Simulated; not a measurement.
# HfN/SiC/HfN: the effect of an inserted layer

Aim: how does a layer inserted at one face change the conductance of HfN/SiC/HfN? Both electrodes are HfN rock salt(111); the barrier is SiC zinc blende(111) (whole bilayers). In the first transport cell, after relaxation, the nearest pair of electrode and barrier is N–C at 3.29 Å, at a slant, too long for a bond, at the lower face and N–Si at 1.76 Å, along the normal, at the upper one. A gap without bonds adds to the barrier. Added layers are forced onto the same net, whatever their own spacing. All share a net of side 3.15 Å, which strains the lower electrode by -1.7 % and the barrier by +1.7 %, against typed lattice constants near PBE's. The first steps treat the bulk electrodes alone.

Program: an electronic-structure code. Level of theory: PBE DFT, plane waves, PAW files, in the first sound run; inputs show where later runs differ. Results are calculated unless marked as measured.

## (1) Starting point

It takes space group R-3m (No. 166, trigonal). Conventional cell: a = 3.150 Å, b = 3.150 Å, c = 7.937 Å, α = 90.00°, β = 90.00°, γ = 120.00°. Hf has 6 N at 2.25 Å nearest. Nearest to N lie 6 Hf at 2.25 Å. Farther neighbours and most contacts between anions are not listed.

## (2) The strained electrode

The electrode is held to the junction's net and relaxed along the normal; its spacing is used for the ideal lead layers.

input.yaml

```yaml
crystal:
  lattice:
    - [3.15, 0.0, 0.0]
    - [-1.575, 2.7279800219, 0.0]
    - [0.0, 0.0, 7.9373983863]
  atoms:
    - { symbol: Hf, position: [0.0, 0.0, 0.0] }
    - { symbol: "N", position: [0.3333333333, 0.6666666667, 0.1666666667] }
    - { symbol: Hf, position: [0.6666666667, 0.3333333333, 0.3333333333] }
    - { symbol: "N", position: [0.0, 0.0, 0.5] }
    - { symbol: Hf, position: [0.3333333333, 0.6666666667, 0.6666666667] }
    - { symbol: "N", position: [0.6666666667, 0.3333333333, 0.8333333333] }
kpoints:
  mp_grid: { grid: [12, 12, 4] }
scf:
  occupations: { method: fermi_dirac, width: 0.1 }
  max_iter: 150
hamiltonian:
  xc: pbe
relax:
  f_tol: 0.01
  max_steps: 40
  cell: { fix: [a, b, angles] }
```

Started as:

```sh
> dft run input.yaml --threads 4 --pin off --max-ram 10240MiB --backend cpu --events-out ev --progress --plain --runs-dir out
```

Numbers of over 12 decimals in the logs are rounded to 6 here.

What it wrote:

```text
Engine: dft, aarch64-unknown-linux-gnu
Pseudopotentials: kind: paw
Pseudopotential: Hf, paw, valence charge 26, recommended cutoff 420 eV (normal), Hf.paw
Pseudopotential: N, paw, valence charge 5, recommended cutoff 420 eV (normal), N.paw
Functional definition: PBE
  parameter kappa = 0.804
  parameter beta = 0.066725
  exchange = pbe_x(kappa = kappa, mu = beta*pi^2/3)
  correlation = pbe_c(beta = beta)
Crystal: 6 atoms, lattice volume = 68.207 Å³
Basis set: ecut = 420 eV, 1299 PW (Γ), exchange–correlation on 48×48×108 points (8 copies of the dense FFT grid, shifted against one another)
Bands: 56, of which v1, the nominal top of the filled ones, is band 47 counted from 1 (46 counted from 0)
Symmetry: 36 space group operations
Space group: R-3m (ITA 166), of the structure as read, at distance tolerance 4.1e-5 Å
k-points: 69 of 576
Non-local potential: Hf, projectors of the file, l = 0: 3, l = 1: 2, l = 2: 2, l = 3: 3
Non-local potential: N, projectors of the file, l = 0: 2, l = 1: 2, l = 2: 1
PAW form: soft (Blöchl's): semilocal exchange-correlation on the pseudo side does not see the compensation charge
PAW one-centre angular grid: Hf, 590 points (default); XC on 64 Gauss nodes
PAW one-centre angular grid: N, 110 points (default); XC on 64 Gauss nodes
Initial density: superposition of atomic densities (neutral atoms: chi_scale 0, normalization atom), corrected by the library's trained network
Initial wavefunctions: pseudopotential atomic-orbital guess
Functional: x = pbe(κ = 0.804, μ = 0.219515), c = pbe(β = 0.066725)
SCF iter   1: F=—  HF=-48326.008783 eV  |F-HF|=—  |Δ(HF+E_count)|=         —  Δρ=5.34e-3  dr2=2.30e-2  ethr=1.77e-3  ⟨swp⟩=5.0  Hψ=11653  notcnv=0  defer=2
preconditioner: auto → Kerker (q_TF=auto, 2.873 Å⁻¹)  [metal: Δε(μ)=0.013 eV  Ē_g=18.168 eV  σ=0.100 eV  W_gap=0.03  n_scr=36 (ndim 8)  ℏωp=41.9 eV  f_vac=0.000  D(μ)=1.71/eV (n_scr^D=4)]
SCF iter   2: F=—  HF=-48326.003243 eV  |F-HF|=—  |Δ(HF+E_count)|=   5.54e-3  Δρ=1.44e-3  dr2=1.19e-3  ethr=2.48e-5  ⟨swp⟩=2.0  Hψ=6741  notcnv=0  defer=6
SCF iter   3: F=—  HF=-48326.002814 eV  |F-HF|=—  |Δ(HF+E_count)|=   4.29e-4  Δρ=7.66e-4  dr2=2.50e-4  ethr=1.28e-6  ⟨swp⟩=2.0  Hψ=5984  notcnv=0  defer=6
SCF iter   4: F=—  HF=-48326.002763 eV  |F-HF|=—  |Δ(HF+E_count)|=   5.13e-5  Δρ=3.45e-4  dr2=3.31e-5  ethr=2.69e-7  ⟨swp⟩=2.0  Hψ=6968  notcnv=0  defer=6
SCF iter   5: F=—  HF=-48326.002737 eV  |F-HF|=—  |Δ(HF+E_count)|=   2.52e-5  Δρ=6.70e-5  dr2=1.16e-6  ethr=3.56e-8  ⟨swp⟩=2.2  Hψ=6360  notcnv=0  defer=6
SCF iter   6: F=—  HF=-48326.002737 eV  |F-HF|=—  |Δ(HF+E_count)|=   2.86e-7  Δρ=1.19e-5  dr2=5.96e-8  ethr=1.08e-10  ⟨swp⟩=6.0  Hψ=17509  notcnv=0
SCF iter   7: F=-48326.002737 eV  HF=-48326.002737 eV  |F-HF|=2.59e-9  |Δ(HF+E_count)|=   6.01e-9  Δρ=2.65e-6  dr2=2.92e-9  ethr=6.40e-11  ⟨swp⟩=4.5  Hψ=14180  notcnv=0
SCF 1 converged in 7 iterations: F = -48326.002737 eV  dr2 = 2.92e-9
  greatest PAW one-centre occupation: 0.998 electrons in one spin orbital (limit 2), on the Hf atom at site 4 (counted from 0), in its partial waves of l = 0
relax step   1: F+E_penalty+E_count = -48326.00273715 eV  Δ(F+E_penalty+E_count) = +0.000e0 eV  max|allowed force component| = 1.268e-27 eV/Å  Δτ_max = 0.0000 Å  P = +9.609 GPa  Ω = 68.207 Å³  fix = [a, b, alpha, beta, gamma]  reactions: a +11.930, b +11.930 GPa  (7 SCF iters, dr2 threshold 1.00e-7 eV, accepted)
Crystal: 6 atoms, lattice volume = 69.477 Å³
Basis set: ecut = 420 eV, 1359 PW (Γ), exchange–correlation on 48×48×108 points (8 copies of the dense FFT grid, shifted against one another)
Initial density: handed on by an earlier stage of this run
Initial wavefunctions: those handed on with the density
iter 1 solved again at ethr=7.26e-6 eV; its pass at ethr=3.10e-3 eV (dr2=6.75e-3 eV) is discarded
SCF iter   1: F=—  HF=-48326.006354 eV  |F-HF|=—  |Δ(HF+E_count)|=         —  Δρ=3.17e-3  dr2=6.66e-3  ethr=7.26e-6  ⟨swp⟩=1.2  Hψ=17563  notcnv=0
preconditioner: auto → Kerker (q_TF=auto, 2.864 Å⁻¹)  [metal: Δε(μ)=0.011 eV  Ē_g=18.127 eV  σ=0.100 eV  W_gap=0.03  n_scr=36 (ndim 8)  ℏωp=41.6 eV  f_vac=0.000  D(μ)=1.69/eV (n_scr^D=4)]
SCF iter   2: F=—  HF=-48326.004898 eV  |F-HF|=—  |Δ(HF+E_count)|=   1.46e-3  Δρ=1.17e-3  dr2=8.93e-4  ethr=7.16e-6  ⟨swp⟩=2.0  Hψ=6164  notcnv=0
SCF iter   3: F=—  HF=-48326.004732 eV  |F-HF|=—  |Δ(HF+E_count)|=   1.66e-4  Δρ=5.70e-4  dr2=2.43e-4  ethr=9.60e-7  ⟨swp⟩=2.2  Hψ=6179  notcnv=0
SCF iter   4: F=—  HF=-48326.004629 eV  |F-HF|=—  |Δ(HF+E_count)|=   1.03e-4  Δρ=2.70e-4  dr2=4.72e-5  ethr=2.61e-7  ⟨swp⟩=2.0  Hψ=7075  notcnv=0
SCF iter   5: F=—  HF=-48326.004573 eV  |F-HF|=—  |Δ(HF+E_count)|=   5.55e-5  Δρ=9.33e-5  dr2=3.12e-6  ethr=5.08e-8  ⟨swp⟩=2.0  Hψ=7081  notcnv=0
SCF iter   6: F=—  HF=-48326.004576 eV  |F-HF|=—  |Δ(HF+E_count)|=   2.10e-6  Δρ=2.46e-5  dr2=3.56e-7  ethr=6.45e-10  ⟨swp⟩=5.0  Hψ=15418  notcnv=0
SCF iter   7: F=-48326.004575 eV  HF=-48326.004575 eV  |F-HF|=2.03e-8  |Δ(HF+E_count)|=   1.55e-7  Δρ=6.84e-6  dr2=2.45e-8  ethr=3.83e-10  ⟨swp⟩=4.6  Hψ=14079  notcnv=0
SCF 2 converged in 7 iterations: F = -48326.004575 eV  dr2 = 2.45e-8
relax step   2: F+E_penalty+E_count = -48326.00457536 eV  Δ(F+E_penalty+E_count) = -1.838e-3 eV  max|allowed force component| = 3.010e-27 eV/Å  Δτ_max = 0.0000 Å  P = +4.218 GPa  Ω = 69.477 Å³  energy of the carried Pulay correction = -3.999e-3 eV  fix = [a, b, alpha, beta, gamma]  reactions: a +8.020, b +8.020 GPa  (7 SCF iters, dr2 threshold 6.00e-7 eV, accepted)
Crystal: 6 atoms, lattice volume = 68.962 Å³
Basis set: ecut = 420 eV, 1335 PW (Γ), exchange–correlation on 48×48×108 points (8 copies of the dense FFT grid, shifted against one another)
iter 1 solved again at ethr=1.14e-6 eV; its pass at ethr=3.10e-3 eV (dr2=1.06e-3 eV) is discarded
SCF iter   1: F=—  HF=-48326.012080 eV  |F-HF|=—  |Δ(HF+E_count)|=         —  Δρ=1.26e-3  dr2=1.03e-3  ethr=1.14e-6  ⟨swp⟩=2.1  Hψ=16893  notcnv=0
preconditioner: auto → Kerker (q_TF=auto, 2.868 Å⁻¹)  [metal: Δε(μ)=0.040 eV  Ē_g=18.143 eV  σ=0.100 eV  W_gap=0.10  n_scr=36 (ndim 8)  ℏωp=41.7 eV  f_vac=0.000  D(μ)=1.70/eV (n_scr^D=4)]
SCF iter   2: F=—  HF=-48326.011858 eV  |F-HF|=—  |Δ(HF+E_count)|=   2.21e-4  Δρ=4.76e-4  dr2=1.43e-4  ethr=1.11e-6  ⟨swp⟩=2.0  Hψ=6165  notcnv=0
SCF iter   3: F=—  HF=-48326.011793 eV  |F-HF|=—  |Δ(HF+E_count)|=   6.53e-5  Δρ=2.26e-4  dr2=3.78e-5  ethr=1.54e-7  ⟨swp⟩=2.8  Hψ=7176  notcnv=0
SCF iter   4: F=—  HF=-48326.011788 eV  |F-HF|=—  |Δ(HF+E_count)|=   4.60e-6  Δρ=9.90e-5  dr2=6.17e-6  ethr=4.06e-8  ⟨swp⟩=2.0  Hψ=7075  notcnv=0
SCF iter   5: F=-48326.011780 eV  HF=-48326.011780 eV  |F-HF|=1.40e-7  |Δ(HF+E_count)|=   8.31e-6  Δρ=3.71e-5  dr2=5.02e-7  ethr=6.45e-10  ⟨swp⟩=3.8  Hψ=18365  notcnv=0
SCF 3 converged in 5 iterations: F = -48326.011780 eV  dr2 = 5.02e-7
relax step   3: F+E_penalty+E_count = -48326.01178007 eV  Δ(F+E_penalty+E_count) = -7.205e-3 eV  max|allowed force component| = 1.605e-26 eV/Å  Δτ_max = 0.0000 Å  P = +6.338 GPa  Ω = 68.962 Å³  energy of the carried Pulay correction = -2.386e-3 eV  fix = [a, b, alpha, beta, gamma]  reactions: a +9.546, b +9.546 GPa  (5 SCF iters, dr2 threshold 6.00e-7 eV, accepted)
[...]
relax step   4: F+E_penalty+E_count = -48326.01182146 eV  Δ(F+E_penalty+E_count) = -4.139e-5 eV  max|allowed force component| = 1.258e-28 eV/Å  Δτ_max = 0.0000 Å  P = +6.390 GPa  Ω = 68.950 Å³  energy of the carried Pulay correction = -2.348e-3 eV  fix = [a, b, alpha, beta, gamma]  reactions: a +9.583, b +9.583 GPa  (5 SCF iters, dr2 threshold 1.54e-8 eV, accepted)
[...]
relax step   5: F+E_penalty+E_count = -48326.01429962 eV  Δ(F+E_penalty+E_count) = -2.478e-3 eV  max|allowed force component| = 8.041e-29 eV/Å  Δτ_max = 0.0000 Å  P = +6.434 GPa  Ω = 68.950 Å³  fix = [a, b, alpha, beta, gamma]  reactions: a +9.606, b +9.606 GPa  stress off target by 9.10e-2 GPa on what of the cell is left free  SCF on the basis re-selected at this cell (its energy is not comparable with the rows above)  (6 SCF iters)
[...]
relax step   6: F+E_penalty+E_count = -48326.01426164 eV  Δ(F+E_penalty+E_count) = +3.799e-5 eV  max|allowed force component| = 1.303e-27 eV/Å  Δτ_max = 0.0000 Å  P = +6.377 GPa  Ω = 68.963 Å³  energy of the carried Pulay correction = -4.196e-5 eV  fix = [a, b, alpha, beta, gamma]  reactions: a +9.565, b +9.565 GPa  (4 SCF iters, dr2 threshold 2.07e-8 eV, accepted)
iter 1 solved again at ethr=1.36e-8 eV; its pass at ethr=3.10e-3 eV (dr2=1.26e-5 eV) is discarded
SCF iter   1: F=—  HF=-48326.014307 eV  |F-HF|=—  |Δ(HF+E_count)|=         —  Δρ=2.80e-6  dr2=4.46e-9  ethr=1.36e-8  ⟨swp⟩=4.1  Hψ=24764  notcnv=0
SCF iter   2: F=—  HF=-48326.014272 eV  |F-HF|=—  |Δ(HF+E_count)|=   3.56e-5  Δρ=1.18e-6  dr2=1.04e-9  ethr=4.79e-12  ⟨swp⟩=3.8  Hψ=10534  notcnv=0
SCF iter   3: F=—  HF=-48326.014272 eV  |F-HF|=—  |Δ(HF+E_count)|=  3.78e-10  Δρ=8.30e-7  dr2=5.85e-10  ethr=1.12e-12  ⟨swp⟩=2.1  Hψ=5894  notcnv=0
SCF iter   4: F=—  HF=-48326.014272 eV  |F-HF|=—  |Δ(HF+E_count)|=  7.28e-11  Δρ=3.14e-7  dr2=6.62e-11  ethr=1.00e-12  ⟨swp⟩=2.0  Hψ=7047  notcnv=0
SCF iter   5: F=-48326.014272 eV  HF=-48326.014272 eV  |F-HF|=2.91e-11  |Δ(HF+E_count)|=    0.00e0  Δρ=1.65e-7  dr2=6.63e-12  ethr=1.00e-12  ⟨swp⟩=5.2  Hψ=14735  notcnv=0
SCF 7 converged in 5 iterations: F = -48326.014272 eV  dr2 = 6.63e-12
relax step   7: F+E_penalty+E_count = -48326.01427184 eV  Δ(F+E_penalty+E_count) = -1.020e-5 eV  max|allowed force component| = 1.646e-28 eV/Å  Δτ_max = 0.0000 Å  P = +6.378 GPa  Ω = 68.963 Å³  fix = [a, b, alpha, beta, gamma]  reactions: a +9.565, b +9.565 GPa  stress off target by 4.29e-3 GPa on what of the cell is left free  SCF on the basis re-selected at this cell (its energy is not comparable with the rows above)  (5 SCF iters)
basis re-selected at this cell: Δ(F+E_penalty+E_count) = -1.020e-5 eV, ΔP = +0.001 GPa vs the last step (what re-selecting the basis moved, of the pressure what is left beyond the Pulay correction that the steps carried, after the strain that the cell walked since its last selection, with what the two solves' SCF thresholds leave and, on support functions, any second-order correction that the steps lacked; it is no m [...]
SCF converged after 5 iterations
Free energy (F): -48326.014272 eV
Harris-Foulkes:  -48326.014272 eV  (|F-HF|=2.91e-11)
Internal energy: -48325.958053 eV  (E = F + TS)
E sigma→0 (E₀):  -48325.986162 eV
Entropy (-TS):   -0.056219 eV (-9.370 meV/atom)
Fermi energy:    23.933525 eV
--- Per-component energies (eV) ---
  E_band       = 553.683436
  E_kinetic    = 1672.712433
  E_local      = -14135.604760  (includes V_loc(G=0)·N_el)
  E_nonlocal   = -3595.047408
  E_hartree    = 6717.401069
  E_xc         = -1085.784191
  E_vxc        = -1035.675292  (∫ρ·V_xc dr)
  E_paw        = -21164.658454  (= ΣΔE_a)
  E_vpaw       = 4212.496223  (= ΣTr[D̂ρ^β])
  E_aug_tail   = 0.000289  (compensation charges beyond the density's cutoff)
  E_ewald      = -16734.977030
  E_smearing   = -0.056219  (= −TS)
  E_closure    = 0.000000  (closes the sum)
  Σ components = -48326.014272   (vs F -48326.014272, Δ=0.00e0)
--- Forces (eV/Å), atoms counted from 1 ---
  atom   1  Hf    -0.00000000    -0.00000000     0.00000000
  atom   2  N      0.00000000     0.00000000     0.00000000
  atom   3  Hf     0.00000000     0.00000000     0.00000000
  atom   4  N     -0.00000000     0.00000000     0.00000000
  atom   5  Hf     0.00000000     0.00000000     0.00000000
  atom   6  N      0.00000000    -0.00000000     0.00000000
  max |Σ_I F_I| component: 2.58e-28 eV/Å
--- Stress (GPa, compression-positive) ---
        9.565006       0.000000      -0.000000
       -0.000000       9.565006       0.000000
        0.000000       0.000000       0.004286
  P = ⅓ Tr σ = 6.3781 GPa (63.781 kbar)
--- Relaxed structure (5 steps of the walk, 5 accepted, 2 SCFs on fresh bases) ---
  F+E_penalty+E_count = -48326.01427184 eV   max|allowed force component| = 1.646e-28 eV/Å   (the final SCF, on the basis selected at the relaxed cell)
  cell:  # Å, volume = 68.9633 Å³
    - [3.150000, 0, 0]
    - [-1.575000, 2.727980, 0]
    - [0, 0, 8.025388]
  atoms:
    - { symbol: Hf, position: [0, 0, 0] }
    - { symbol: N, position: [0.333333, 0.666667, 0.166667] }
    - { symbol: Hf, position: [0.666667, 0.333333, 0.333333] }
    - { symbol: N, position: [0, 0, 0.5] }
    - { symbol: Hf, position: [0.333333, 0.666667, 0.666667] }
    - { symbol: N, position: [0.666667, 0.333333, 0.833333] }
```

Run time: 24 s. Hardware: 4 threads of Arm Neoverse V1, shared host; peak memory 0.55 GiB.

This run has no spin polarisation although its electron count is odd.

The steps of the relaxation:

```
step  energy less that of the first step (eV)  largest force component (eV/Å)  pressure (GPa)  volume (Å³)
   1                                   0.0000                          0.0000            9.61        68.21
   2                                  -0.0018                          0.0000            4.22        69.48
   3                                  -0.0090                          0.0000            6.34        68.96
   4                                  -0.0091                          0.0000            6.39        68.95
  5*                                  -0.0116                          0.0000            6.43        68.95
   6                                  -0.0115                          0.0000            6.38        68.96
  7*                                  -0.0115                          0.0000            6.38        68.96
```

Relaxation steps marked * repeat the geometry before them on a plane-wave basis chosen anew for their cell, so energy and pressure can jump there.

The run keeps the 36 symmetry operations that it works with, so distortions that break them were not tested.

```
conventional cell, symmetrised  before  after  change
                         a (Å)   3.150  3.150  -0.0 %
                         b (Å)   3.150  3.150  -0.0 %
                         c (Å)   7.937  8.025  +1.1 %
              volume (Å³/atom)   11.37  11.49  +1.1 %
```

Final coordinates:

```xyz
6
Lattice="3.1500 0.0000 0.0000 -1.5750 2.7280 0.0000 0.0000 0.0000 8.0254" Properties=species:S:1:pos:R:3 pbc="T T T"
Hf    0.0000    0.0000    0.0000
N     0.0000    1.8187    1.3376
Hf    1.5750    0.9093    2.6751
N     0.0000    0.0000    4.0127
Hf    0.0000    1.8187    5.3503
N     1.5750    0.9093    6.6878
```

This step gave:

```yaml
free_energy: -48326.0143 eV
fermi_energy: 23.93 eV
pressure: 6.378 GPa
```

[end of part 1 of 7]

[Logs are printed without paths, hosts, clocks, repeated set-up lines and the standing remarks that a program may print on its own settings, such as how far it seeks lower states.]

[Hosts, paths, dates, database ids (printed as entryN), source tags and the programs' standing remarks are cut or masked in the printed files.]
